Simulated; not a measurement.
# Dipole repulsion and the change of adsorption energy of yttrium on Al(111) between 1/9 and 1/4 monolayer

## What is wanted

Yttrium lowers the work function of aluminium, so each adatom carries a dipole with its positive end outwards. Parallel dipoles repel, which should weaken the bond to the surface as the layer fills. Anyone modelling the growth or stability of such a contact layer needs to know how much of the coverage dependence this repulsion explains. The memo derives the repulsion from computed work functions and sets it against the change of adsorption energy from total energies, which also tests whether the bond weakens at all.

## The model

Treat an adatom as a charge q at height d above the image plane, with μ = qd. A sheet of n such dipoles an area shifts the work function by (Helmholtz)

Δφ = −e n μ/ε₀

Two adatoms a distance r apart repel directly, and each is attracted by the other's image:

(q²/4πε₀) [1/r − 1/√(r² + 4d²)] ≈ 2μ²/(4πε₀r³), for r much larger than d

Summing over a triangular net and sharing each pair between its two adatoms gives an energy Kμ² an adatom, with

K = S n^(3/2)/(4πε₀)

The dipole also shrinks in the field of its neighbours. If a lone adatom has dipole μ₀ and polarisability α, the energy to be minimised is

U = (μ − μ₀)²/2α + Kμ²

The minimum lies at μ = μ₀/(1 + 2αK). Hence 1/μ is linear in n^(3/2) (Topping), and the energy at the minimum is U = Kμμ₀.

| quantity | symbol | value | unit | origin |
| --- | --- | --- | --- | --- |
| area of the 1×1 cell | A_1 | 7.102 | Å² | from the measured lattice constant |
| work function of the clean face | φ_0 | 4.021 | eV | computed [1] |
| work function at 1/9 ML | φ_1 | 2.776 | eV | computed [1] |
| work function at 1/4 ML | φ_2 | 2.652 | eV | computed [1] |
| lattice sum Σ 1/r³ over a triangular net, in units of n^(3/2) | S | 8.893 | – | pure number |
| total energy of the clean slab, 1×1 cell | E_clean | −2149.2508 | eV | computed [1] |
| total energy of the cell of 9 surface atoms with one Y | E_1 | −23191.051 | eV | computed [1] |
| total energy of the cell of 4 surface atoms with one Y | E_2 | −12444.989 | eV | computed [1] |

[1] Computed: unnamed code, plane-wave DFT, PBE, built-in PAW.

Constants: e^2/4πε_0 = 14.4 eV Å.

## Dipoles from the work functions

With μ in e Å, Helmholtz's law reads μ = (φ₀ − φ)/[4π(e²/4πε₀)n], where 4π × 14.4 eV Å = 181.0 eV Å.

At 1/9 monolayer:

n₁ = 1/(9 × 7.102 Å²) = 0.01565 Å⁻²

μ₁ = (4.021 − 2.776) eV/(181.0 eV Å × 0.01565 Å⁻²) = 0.440 e Å

At 1/4 monolayer:

n₂ = 1/(4 × 7.102 Å²) = 0.03520 Å⁻²

μ₂ = (4.021 − 2.652) eV/(181.0 eV Å × 0.03520 Å⁻²) = 0.215 e Å

The dipole falls by about half, which the model reads as depolarisation. The straight line of 1/μ through the two points, continued to n = 0, gives the lone dipole:

μ₀ = (n₂^(3/2) − n₁^(3/2))/(n₂^(3/2)/μ₁ − n₁^(3/2)/μ₂)

μ₀ = 0.004646/(0.01501 − 0.009106) e Å = 0.787 e Å

## Repulsion energies

U₁ = 14.4 × 8.893 × 0.440 × 0.787 × 0.01565^(3/2) eV = 0.0868 eV

U₂ = 14.4 × 8.893 × 0.215 × 0.787 × 0.03520^(3/2) eV = 0.143 eV

ΔU = U₂ − U₁ = 0.0562 eV

The units are eV Å × Å² × Å⁻³ = eV.

The long extrapolation to μ₀ looks like the weak point, but it drops out of the difference. Inserting the expression for μ₀ into U₂ − U₁ gives

ΔU = (e²/4πε₀) S μ₁μ₂ (n₂^(3/2) − n₁^(3/2)), with μ in e Å

A ten per cent error in either work-function shift therefore changes ΔU by ten per cent.

Nor does the result lean heavily on Topping's straight line. At the minimum dU/dK = μ², whatever the form of the energy needed to change the dipole, provided that form does not itself depend on coverage. Since μ falls by about half between the two coverages, ΔU must lie between roughly half and twice the value found. For adatoms on an otherwise unchanged surface it is positive in every case.

## Adsorption energy from total energies

The adsorption energy is the energy of the covered slab less those of the clean slab and the free atom; it is negative for a bound adatom. The free atom cancels between the coverages:

ΔE_ad = (E₂ − 4E_clean) − (E₁ − 9E_clean)

ΔE_ad = [−12444.989 + 4 × 2149.2508] eV − [−23191.051 + 9 × 2149.2508] eV = −0.192 eV

All decimals must be kept, because the two brackets are nearly equal.

| step | symbol | value | unit |
| --- | --- | --- | --- |
| adatoms an area at coverage 1 | n_1 | 0.01565 | Å⁻² |
| dipole an adatom at coverage 1, positive end outwards | μ_1 | 0.440 | e Å |
| adatoms an area at coverage 2 | n_2 | 0.03520 | Å⁻² |
| dipole an adatom at coverage 2, positive end outwards | μ_2 | 0.215 | e Å |
| dipole of a lone adatom, from 1/μ extrapolated in n^(3/2) | μ_0 | 0.787 | e Å |
| dipole repulsion an adatom at coverage 1 | U_1 | 0.0868 | eV |
| dipole repulsion an adatom at coverage 2 | U_2 | 0.143 | eV |
| predicted weakening of the bond | ΔU | 0.0562 | eV |
| change of adsorption energy from total energies | ΔE_ad | −0.192 | eV |

| quantity | by hand | reference | unit | hand value less reference |
| --- | --- | --- | --- | --- |
| change of adsorption energy | 0.0562 | −0.192 (a) | eV | +0.248 |

(a) Full calculation: the total energies in the data.

## Answer and doubt

The computed energies show no weakening to explain. With the slab and settings used, PBE makes the bond stronger at 1/4 monolayer, by 0.192 eV an adatom, while the dipole model predicts a weakening of about 0.06 eV. Taken at face value, the two leave about 0.25 eV to contributions outside the model. How much of this is numerical error has not been tested. Work functions and total energies come from the same level of theory, so the disagreement is no test of PBE against experiment.

The k meshes are commensurate among the cells, which helps errors to cancel. But none of the runs used here varies the slab thickness, the density of the k mesh or the cutoff, so the error of ΔE_ad has no known size. The slab is thin: the work function of its bare back face, which ought not to feel the yttrium, is slightly lower at 1/4 monolayer than on the clean slab. E_clean deserves the most care, since it enters ΔE_ad five times. If it lay 0.192/5 = 0.038 eV too low, with no matching error in the covered slabs, the strengthening would vanish. The clean slab was in fact computed in a shorter cell, with a somewhat finer grid along the surface normal. All three runs also warn that the exchange-correlation potential is rough where the density is thin, which may affect the work functions and so the dipoles.

The finite height of the charge is too small a cause. The next term of the expansion reduces the pair repulsion by a fraction 3d²/r². For a height of roughly 1 Å and the spacing of roughly 6 Å at 1/4 monolayer, this is about a tenth. It lowers the repulsion but cannot turn it into attraction.

The relaxed structure shows something the model leaves out. At 1/4 monolayer one surface aluminium atom in four stands about 1 Å above the other three, towards the yttrium layer. The adsorption energy at this coverage therefore includes a rearrangement of the surface, and so does the dipole. How much of the change in adsorption energy depends on this rearrangement is not worked out here. The relaxations began with the aluminium layer flat, and the energies of those first steps, which bear on the question, were left out of this memo. Bonding between the adatoms may also contribute.

## What would settle it

Before anything new is run, the first steps of the relaxations at the two coverages, with the aluminium still flat, should be compared. A calculation at 1/4 monolayer with the surface aluminium atoms held flat and only the yttrium free to move would then refine the estimate of what the rearrangement contributes. Total energies of unsupported yttrium nets at the same two spacings would estimate the direct bonding. Thicker slabs, denser k meshes, a higher cutoff and a clean slab in a cell as tall as the covered ones would show how large the numerical error is, and a cell at 1/7 monolayer, again a triangular net, would test the line of 1/μ. A measured curve of work function against coverage would check the dipoles. Desorption experiments are less direct, because yttrium forms stable compounds with aluminium and may alloy on heating.

## Where the formula holds

- **Coverage:** the spacing must be large beside the height above the image plane, and the adatoms must neither bond to each other nor rearrange the surface. The last condition already fails at 1/4 monolayer.
- **Temperature:** the lattice sum assumes an ordered, evenly spaced net. For mobile adatoms it must be replaced by an average over their actual distances. If the lower energy at 1/4 monolayer outlasts tests of convergence, it favours dense patches over a thinner, even layer at low temperature. Strong heating may bring in alloying.
- **Substrate:** the image construction needs a metal that screens within a distance short beside the spacing. On a semiconductor, the screening length and band bending enter, and doping then matters.

Measured cost of this study's runs, whether or not they are used above (PBE, cutoff 420 eV), all on 2 threads of Arm Neoverse V1, shared host:

| run | formula | atoms | k-mesh | wall time |
| --- | --- | --- | --- | --- |
| relaxation of atoms | Al | 4 | 12×12×1 | 5.9 s |
| relaxation of atoms | YAl36 | 37 | 4×4×1 | 3.7 min |
| relaxation of atoms and DOS | YAl16 | 17 | 6×6×1 | 1.8 min |
